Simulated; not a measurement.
# Au(111) / 3 × (3 Pt(111), 3 Au(111)) / Au(111): do interface resistances add?, part 2 of 2

Do coherent reflections add up in Au(111) / 3 × (3 Pt(111), 3 Au(111)) / Au(111)?

unnamed code; plane-wave DFT, PBE, PAW files; ballistic transport by layer matching (Landauer), zero bias.

So far. Step 2 (With 3 films): The lead's potential steps by 7.8 meV from period to period, small in itself. The program estimates the junction's conductance to 6.7 % from the k-mesh, 0.6 % from the leads' distance from neutral and 8 % from their steps.

## (3) With 4 films, bilayers 4

The stack now holds 4 films; the k-mesh follows the cell, and the energies span -0.27 to 0.27 eV.

System of this step: Au(111) / 4 × (3 Pt(111), 3 Au(111)) / Au(111). The cell holds 29 atoms: 17 Au and 12 Pt. Cell: a = 2.884 Å, b = 2.884 Å, c = 65.175 Å, α = 88.7°, β = 91.3°, γ = 120.0°. It derives from Au and Pt. Regions: lead, 8 atoms (8 Au); films, 21 atoms (12 Pt and 9 Au). The structure is stacked along c, and the current runs across the ab planes.

input.yaml reads:

```yaml
crystal:
  lattice:
    - [2.8837582304, 0.0, 0.0]
    - [-1.4418791152, 2.4974078859, 0.0]
    - [-1.4418791152, 0.8324692953, 65.1541798509]
  atoms:
    - { symbol: Au, position: [0.0060230946, 0.9939769054, 0.0180692838] }
    - { symbol: Au, position: [0.3514026172, 0.6485973828, 0.0542078515] }
    - { symbol: Au, position: [0.6967821397, 0.3032178603, 0.0903464191] }
    - { symbol: Au, position: [0.0421616622, 0.9578383378, 0.1264849867] }
    - { symbol: Pt, position: [0.3868742617, 0.6131257383, 0.1606227851] }
    - { symbol: Pt, position: [0.7309199381, 0.2690800619, 0.1927598143] }
    - { symbol: Pt, position: [0.0749656145, 0.9250343855, 0.2248968435] }
    - { symbol: Au, position: [0.419678214, 0.580321786, 0.2590346419] }
    - { symbol: Au, position: [0.7650577365, 0.2349422635, 0.2951732095] }
    - { symbol: Au, position: [0.1104372591, 0.8895627409, 0.3313117772] }
    - { symbol: Pt, position: [0.4551498585, 0.5448501415, 0.3654495756] }
    - { symbol: Pt, position: [0.7991955349, 0.2008044651, 0.3975866048] }
    - { symbol: Pt, position: [0.1432412113, 0.8567587887, 0.429723634] }
    - { symbol: Au, position: [0.4879538108, 0.5120461892, 0.4638614324] }
    - { symbol: Au, position: [0.8333333333, 0.1666666667, 0.5] }
    - { symbol: Au, position: [0.1787128559, 0.8212871441, 0.5361385676] }
    - { symbol: Pt, position: [0.5234254553, 0.4765745447, 0.570276366] }
    - { symbol: Pt, position: [0.8674711317, 0.1325288683, 0.6024133952] }
    - { symbol: Pt, position: [0.2115168081, 0.7884831919, 0.6345504244] }
    - { symbol: Au, position: [0.5562294076, 0.4437705924, 0.6686882228] }
    - { symbol: Au, position: [0.9016089302, 0.0983910698, 0.7048267905] }
    - { symbol: Au, position: [0.2469884527, 0.7530115473, 0.7409653581] }
    - { symbol: Pt, position: [0.5917010522, 0.4082989478, 0.7751031565] }
    - { symbol: Pt, position: [0.9357467286, 0.0642532714, 0.8072401857] }
    - { symbol: Pt, position: [0.279792405, 0.720207595, 0.8393772149] }
    - { symbol: Au, position: [0.6245050044, 0.3754949956, 0.8735150133] }
    - { symbol: Au, position: [0.969884527, 0.030115473, 0.9096535809] }
    - { symbol: Au, position: [0.3152640495, 0.6847359505, 0.9457921485] }
    - { symbol: Au, position: [0.6606435721, 0.3393564279, 0.9819307162] }
kpoints:
  mp_grid: { grid: [15, 15, 1] }
hamiltonian:
  xc: pbe
scf:
  occupations: { method: fermi_dirac, width: 0.1 }
output:
  transmission:
    leads: [[0, 1]]
    kmesh: [30, 30]
    e_range: [-0.27, 0.27]
    de: 0.036
  write_potential: true
  write_density: true
  volumetric_format: npy
```

Run with:

```console
$ dft run input.yaml --threads 4 --pin off --max-ram 8192MiB --backend cpu --events-out ev --progress --plain --runs-dir out
```

Numbers of over 12 decimals in the logs are rounded to 6 here.

Output:

```text
[...]
Crystal: 29 atoms, lattice volume = 469.235 Å³
Basis set: ecut = 420 eV, 9169 PW (Γ)
Bands: 324, of which v1, the nominal top of the filled ones, is band 270 counted from 1 (269 counted from 0)
Symmetry: 4 space group operations
k-points: 64 of 225
[...]
--- Transmission ---
  basis      : 61 plane waves across, 109 finite elements along
  points     : 241, standing for a mesh of 30 x 30
[...]
filled         : 32.7 meV over the level at which it is neutral
    channels       : 7.966667e-1 a spin
[...]
slowest decay  : 0.0850 /Å at (-0.0667, 0.0667)
  junction   : crystal 0 to crystal 0, 0.70 to 63.50 Å
    transmission   : 4.848657e-1 a spin
[...]
resistance     : 6.5416e-4 Ω µm² beyond half of each lead's own
[key lines of the parts left out:]
SCF converged after 11 iterations
Free energy (F): -373813.268875 eV
Fermi energy:    21.727795 eV
```

The job ended after 17 min (4 threads of Arm Neoverse N1, shared host; peak memory 6.6 GiB).

This step gave:

| Property | Result |
| --- | --- |
| free energy | -373813.2689 eV |
| energy at zero smearing | -373812.8844 eV |
| Fermi energy | 21.73 eV |
| step of the lead's potential | 7.7 meV |
| estimated errors of the lead's conductance | 0, 4.2, 0.3 % (band edges, k-mesh, distance from neutral) |
| lead conductance per cell | 0.7945 G₀ |
| conductance of the junction | 5.48e14 S/m² |
| junction conductance per cell | 0.5095 G₀ |
| estimated errors of the junction's conductance | 0, 0.1, 7.1, 9.8, 0.8 % (energy step, band edges, k-mesh, leads' steps, distance from neutral) |
| area resistance that the stack adds (contact term taken off, spin by spin) | 0.6542 fΩ m² |

Per spin. The transmission, zone mean by energy, zero at the Fermi level:

```
energy (eV)  transmission, zone mean
     -0.270                    0.503
     -0.234                    0.506
     -0.198                    0.498
     -0.162                    0.515
     -0.126                    0.529
     -0.090                    0.534
     -0.054                    0.501
     -0.018                    0.494
      0.018                    0.485
      0.054                    0.576
      0.090                    0.511
      0.126                    0.521
      0.162                    0.541
      0.198                    0.559
      0.234                    0.578
      0.270                    0.582
```

The conductance of the junction is 5.5e14 S/m², 2.7 % under the 5.6e14 S/m² of the last finished run, within the error estimates, leads' steps apart, of 6.7 and 7.1 %.

## (4) With 5 films, bilayers 5

The stack now holds 5 films; the k-mesh follows the cell, and the energies span -0.27 to 0.27 eV.

System of this step: Au(111) / 5 × (3 Pt(111), 3 Au(111)) / Au(111). The cell holds 35 atoms: 20 Au and 15 Pt. Its edges and angles: a = 2.884 Å, b = 2.884 Å, c = 78.517 Å, α = 88.9°, β = 91.1°, γ = 120.0°. It derives from Au and Pt. Regions: lead, 8 atoms (8 Au); films, 27 atoms (15 Pt and 12 Au). The structure is stacked along c, and the current runs across the ab planes.

input.yaml reads:

```yaml
crystal:
  lattice:
    - [2.8837582304, 0.0, 0.0]
    - [-1.4418791152, 2.4974078859, 0.0]
    - [-1.4418791152, 0.8324692953, 78.4995013945]
  atoms:
    - { symbol: Au, position: [0.0049991373, 0.9950008627, 0.014997412] }
    - { symbol: Au, position: [0.3483307454, 0.6516692546, 0.0449922361] }
    - { symbol: Au, position: [0.6916623534, 0.3083376466, 0.0749870602] }
    - { symbol: Au, position: [0.0349939614, 0.9650060386, 0.1049818843] }
    - { symbol: Pt, position: [0.3777720268, 0.6222279732, 0.1333160803] }
    - { symbol: Pt, position: [0.7199965494, 0.2800034506, 0.1599896482] }
    - { symbol: Pt, position: [0.062221072, 0.937778928, 0.1866632161] }
    - { symbol: Au, position: [0.4049991373, 0.5950008627, 0.214997412] }
    - { symbol: Au, position: [0.7483307454, 0.2516692546, 0.2449922361] }
    - { symbol: Au, position: [0.0916623534, 0.9083376466, 0.2749870602] }
    - { symbol: Pt, position: [0.4344404187, 0.5655595813, 0.3033212562] }
    - { symbol: Pt, position: [0.7766649414, 0.2233350586, 0.3299948241] }
    - { symbol: Pt, position: [0.118889464, 0.881110536, 0.356668392] }
    - { symbol: Au, position: [0.4616675293, 0.5383324707, 0.385002588] }
    - { symbol: Au, position: [0.8049991373, 0.1950008627, 0.414997412] }
    - { symbol: Au, position: [0.1483307454, 0.8516692546, 0.4449922361] }
    - { symbol: Pt, position: [0.4911088107, 0.5088911893, 0.4733264321] }
    - { symbol: Pt, position: [0.8333333333, 0.1666666667, 0.5] }
    - { symbol: Pt, position: [0.175557856, 0.824442144, 0.5266735679] }
    - { symbol: Au, position: [0.5183359213, 0.4816640787, 0.5550077639] }
    - { symbol: Au, position: [0.8616675293, 0.1383324707, 0.585002588] }
    - { symbol: Au, position: [0.2049991373, 0.7950008627, 0.614997412] }
    - { symbol: Pt, position: [0.5477772027, 0.4522227973, 0.643331608] }
    - { symbol: Pt, position: [0.8900017253, 0.1099982747, 0.6700051759] }
    - { symbol: Pt, position: [0.2322262479, 0.7677737521, 0.6966787438] }
    - { symbol: Au, position: [0.5750043133, 0.4249956867, 0.7250129398] }
    - { symbol: Au, position: [0.9183359213, 0.0816640787, 0.7550077639] }
    - { symbol: Au, position: [0.2616675293, 0.7383324707, 0.785002588] }
    - { symbol: Pt, position: [0.6044455946, 0.3955544054, 0.8133367839] }
    - { symbol: Pt, position: [0.9466701173, 0.0533298827, 0.8400103518] }
    - { symbol: Pt, position: [0.2888946399, 0.7111053601, 0.8666839197] }
    - { symbol: Au, position: [0.6316727052, 0.3683272948, 0.8950181157] }
    - { symbol: Au, position: [0.9750043133, 0.0249956867, 0.9250129398] }
    - { symbol: Au, position: [0.3183359213, 0.6816640787, 0.9550077639] }
    - { symbol: Au, position: [0.6616675293, 0.3383324707, 0.985002588] }
kpoints:
  mp_grid: { grid: [15, 15, 1] }
hamiltonian:
  xc: pbe
scf:
  occupations: { method: fermi_dirac, width: 0.1 }
output:
  transmission:
    leads: [[0, 1]]
    kmesh: [30, 30]
    e_range: [-0.27, 0.27]
    de: 0.036
  write_potential: true
  write_density: true
  volumetric_format: npy
```

Output:

```text
[...]
Crystal: 35 atoms, lattice volume = 565.347 Å³
Basis set: ecut = 420 eV, 11057 PW (Γ)
Bands: 390, of which v1, the nominal top of the filled ones, is band 325 counted from 1 (324 counted from 0)
Symmetry: 4 space group operations
k-points: 64 of 225
[...]
--- Transmission ---
  basis      : 61 plane waves across, 133 finite elements along
  points     : 241, standing for a mesh of 30 x 30
[...]
filled         : 33.5 meV over the level at which it is neutral
    channels       : 7.966667e-1 a spin
[...]
slowest decay  : 0.0851 /Å at (-0.0667, 0.0667)
  junction   : crystal 0 to crystal 0, 0.70 to 76.84 Å
    transmission   : 4.877449e-1 a spin
[...]
resistance     : 6.9737e-4 Ω µm² beyond half of each lead's own
[key lines of the parts left out:]
SCF converged after 11 iterations
Free energy (F): -450829.953315 eV
Fermi energy:    21.760959 eV
```

Run time: 24 min. Hardware: 4 threads; peak memory 6.6 GiB.

Numbers from this step:

```
free energy                                                                : -450829.9533 eV
energy at zero smearing                                                    : -450829.4772 eV
Fermi energy                                                               : 21.76 eV
conductance of the junction                                                : 5.36e14 S/m²
junction conductance per cell                                              : 0.4978 G₀
estimated errors of the junction's conductance                             : 0.9, 0.5, 7.5, 12.1, 0.8 % (energy step, band edges, k-mesh, leads' steps, distance from neutral)
area resistance that the stack adds (contact term taken off, spin by spin) : 0.6974 fΩ m²
```

Per spin. The transmission, zone mean by energy, zero at the Fermi level:

```
energy (eV)  transmission, zone mean
     -0.270                    0.502
     -0.234                    0.495
     -0.198                    0.492
     -0.162                    0.516
     -0.126                    0.520
     -0.090                    0.524
     -0.054                    0.492
     -0.018                    0.480
      0.018                    0.488
      0.054                    0.532
      0.090                    0.517
      0.126                    0.515
      0.162                    0.516
      0.198                    0.552
      0.234                    0.579
      0.270                    0.582
```

The conductance of the junction is 5.4e14 S/m², 2.3 % under the 5.5e14 S/m² of the last finished run, within the error estimates, leads' steps apart, of 7.1 and 7.5 %. The estimate from the leads' steps, 12 %, is larger still.

## (5) Cost and result by level

Times are for 4 threads of Arm Neoverse N1, shared host. The runs compared:

```
no.  bilayers  area resistance that the stack adds (contact term taken off, spin by spin) (fΩ m²)  conductance of the junction (S/m²)    time  memory (GiB)
  1         3                                                                              0.6044                             5.64e14  37 min           4.5
  2         4                                                                              0.6542                             5.48e14  17 min           6.6
  3         5                                                                              0.6974                             5.36e14  24 min           6.6
```

## (6) With 4 films

A repeat with a changed input, to see how far the result depends on it.

This step: plane-wave DFT, PBE, PAW files; ballistic transport by layer matching (Landauer), zero bias; changed: scf.eigensolver.kind = "davidson", hamiltonian.dispersion = "d3bj".

System of this step: Au(111) / 4 × (3 Pt(111), 3 Au(111)) / Au(111). The cell holds 29 atoms: 17 Au and 12 Pt. Cell: a = 2.884 Å, b = 2.884 Å, c = 65.175 Å, α = 88.7°, β = 91.3°, γ = 120.0°. It derives from Au and Pt. Regions: lead, 8 atoms (8 Au); films, 21 atoms (12 Pt and 9 Au). The structure is stacked along c, and the current runs across the ab planes.

input.yaml reads:

```yaml
crystal:
  lattice:
    - [2.8837582304, 0.0, 0.0]
    - [-1.4418791152, 2.4974078859, 0.0]
    - [-1.4418791152, 0.8324692953, 65.1541798509]
  atoms:
    - { symbol: Au, position: [0.0060230946, 0.9939769054, 0.0180692838] }
    - { symbol: Au, position: [0.3514026172, 0.6485973828, 0.0542078515] }
    - { symbol: Au, position: [0.6967821397, 0.3032178603, 0.0903464191] }
    - { symbol: Au, position: [0.0421616622, 0.9578383378, 0.1264849867] }
    - { symbol: Pt, position: [0.3868742617, 0.6131257383, 0.1606227851] }
    - { symbol: Pt, position: [0.7309199381, 0.2690800619, 0.1927598143] }
    - { symbol: Pt, position: [0.0749656145, 0.9250343855, 0.2248968435] }
    - { symbol: Au, position: [0.419678214, 0.580321786, 0.2590346419] }
    - { symbol: Au, position: [0.7650577365, 0.2349422635, 0.2951732095] }
    - { symbol: Au, position: [0.1104372591, 0.8895627409, 0.3313117772] }
    - { symbol: Pt, position: [0.4551498585, 0.5448501415, 0.3654495756] }
    - { symbol: Pt, position: [0.7991955349, 0.2008044651, 0.3975866048] }
    - { symbol: Pt, position: [0.1432412113, 0.8567587887, 0.429723634] }
    - { symbol: Au, position: [0.4879538108, 0.5120461892, 0.4638614324] }
    - { symbol: Au, position: [0.8333333333, 0.1666666667, 0.5] }
    - { symbol: Au, position: [0.1787128559, 0.8212871441, 0.5361385676] }
    - { symbol: Pt, position: [0.5234254553, 0.4765745447, 0.570276366] }
    - { symbol: Pt, position: [0.8674711317, 0.1325288683, 0.6024133952] }
    - { symbol: Pt, position: [0.2115168081, 0.7884831919, 0.6345504244] }
    - { symbol: Au, position: [0.5562294076, 0.4437705924, 0.6686882228] }
    - { symbol: Au, position: [0.9016089302, 0.0983910698, 0.7048267905] }
    - { symbol: Au, position: [0.2469884527, 0.7530115473, 0.7409653581] }
    - { symbol: Pt, position: [0.5917010522, 0.4082989478, 0.7751031565] }
    - { symbol: Pt, position: [0.9357467286, 0.0642532714, 0.8072401857] }
    - { symbol: Pt, position: [0.279792405, 0.720207595, 0.8393772149] }
    - { symbol: Au, position: [0.6245050044, 0.3754949956, 0.8735150133] }
    - { symbol: Au, position: [0.969884527, 0.030115473, 0.9096535809] }
    - { symbol: Au, position: [0.3152640495, 0.6847359505, 0.9457921485] }
    - { symbol: Au, position: [0.6606435721, 0.3393564279, 0.9819307162] }
kpoints:
  mp_grid: { grid: [15, 15, 1] }
hamiltonian:
  xc: pbe
  dispersion: d3bj
scf:
  occupations: { method: fermi_dirac, width: 0.1 }
  eigensolver: { kind: davidson }
output:
  transmission:
    leads: [[0, 1]]
    kmesh: [30, 30]
    e_range: [-0.27, 0.27]
    de: 0.036
  write_potential: true
  write_density: true
  volumetric_format: npy
```

Output:

```text
[...]
Crystal: 29 atoms, lattice volume = 469.235 Å³
Basis set: ecut = 420 eV, 9169 PW (Γ)
Bands: 324, of which v1, the nominal top of the filled ones, is band 270 counted from 1 (269 counted from 0)
Symmetry: 4 space group operations
k-points: 64 of 225
[...]
SCF iter   1: F=—  HF=-373833.958886 eV  |F-HF|=—  |Δ(HF+E_count)|=         —  Δρ=5.15e-3  dr2=1.67e0  ethr=1.77e-3  ⟨swp⟩=14.6  Hψ=86951  notcnv=37  reapply=2
[...]
SCF iter  11: F=-373833.937930 eV  HF=-373833.937930 eV  |F-HF|=2.63e-8  |Δ(HF+E_count)|=   3.90e-9  Δρ=4.52e-7  dr2=2.69e-8  ethr=1.89e-11  ⟨swp⟩=2.3  Hψ=38478  notcnv=0  defer=14
the search or the solves at the SCF's close seem to have found levels that the self-consistency loop had missed (the run counts 4). By its estimate they hold under 1e-12 electrons; where the run keeps them, the occupations were computed again with them
SCF 1 converged in 11 iterations: F = -373833.937930 eV  dr2 = 2.69e-8
[...]
transmission: 2627 of 26269 steps passed
transmission: 5255 of 26269 steps passed
[...]
transmission: 26269 of 26269 steps passed
SCF converged after 11 iterations
Free energy (F): -373833.937930 eV
[...]
Internal energy: -373833.169016 eV  (E = F + TS)
E sigma→0 (E₀):  -373833.553473 eV
Entropy (-TS):   -0.768914 eV (-26.514 meV/atom)
Fermi energy:    21.727794 eV
[...]
--- Band table (eV; the first three rows and the last of 64) ---
  k-point 0: bands = [... 266 lower, 20.1401, 20.1401, 20.1411, 20.1412, 20.3948, 20.3948, 20.4141, 20.4141, ... 50 higher]
  k-point 1: bands = [... 266 lower, 20.1236, 20.1237, 20.1303, 20.2018, 20.2848, 20.4596, 20.4741, 20.4934, ... 50 higher]
  k-point 2: bands = [... 266 lower, 20.1378, 20.1544, 20.1967, 20.3779, 20.5747, 20.5846, 20.5982, 20.6101, ... 50 higher]
  k-point 63: bands = [... 266 lower, 22.0186, 22.0276, 22.1557, 22.2249, 22.2971, 22.3362, 22.6098, 22.7405, ... 50 higher]
--- Transmission ---
  basis      : 61 plane waves across, 109 finite elements along
  points     : 241, standing for a mesh of 30 x 30
[...]
filled         : 32.7 meV over the level at which it is neutral
    channels       : 7.966667e-1 a spin
[...]
slowest decay  : 0.0850 /Å at (-0.0667, 0.0667)
  junction   : crystal 0 to crystal 0, 0.70 to 63.50 Å
    transmission   : 4.848658e-1 a spin
[...]
resistance     : 6.5416e-4 Ω µm² beyond half of each lead's own
```

The job ended after 21 min (4 threads; peak memory 6.5 GiB).

This step gave:

```yaml
free_energy: -373833.9379 eV
energy_at_zero_smearing: -373833.5535 eV
fermi_energy: 21.73 eV
conductance_of_the_junction: 5.48e14 S/m²
junction_conductance_per_cell: 0.5095 G₀
estimated_errors_of_the_junction_s_conductance: 0, 0.1, 7.1, 9.8, 0.8 % (energy step, band edges, k-mesh, leads' steps, distance from neutral)
area_resistance_that_the_stack_adds_contact_term_taken_off_spin_by_spin: 0.6542 fΩ m²
```

Per spin. Transmission, zone mean against energy, zero at the Fermi level:

(Unchanged from step 3.)

The conductance of the junction is unchanged within 0.05 %.

## (7) Summary of results

- area resistance, 3 films: 0.604 fΩ m²
- area resistance, 4 films: 0.654 fΩ m²
- area resistance, 5 films: 0.697 fΩ m²

**Reading.** The stack adds 0.60 fΩ m² with 3 films and 0.70 fΩ m² with 5. From 4 films on no step exceeds the two runs' error estimates together, so further interfaces add little that these runs resolve. Atoms sit on ideal sites and aren't relaxed. Spin-orbit coupling is left out, which matters for Au and Pt. Pt(111) is stretched by 4.0 % in plane to fit Au(111), at its own atomic volume.

[Logs are printed without paths, hosts, clocks, repeated set-up lines and the standing remarks that a program may print on its own settings, such as how far it seeks lower states.]

[Hosts, paths, dates, database ids (printed as entryN), source tags and the programs' standing remarks are cut or masked in the printed files.]
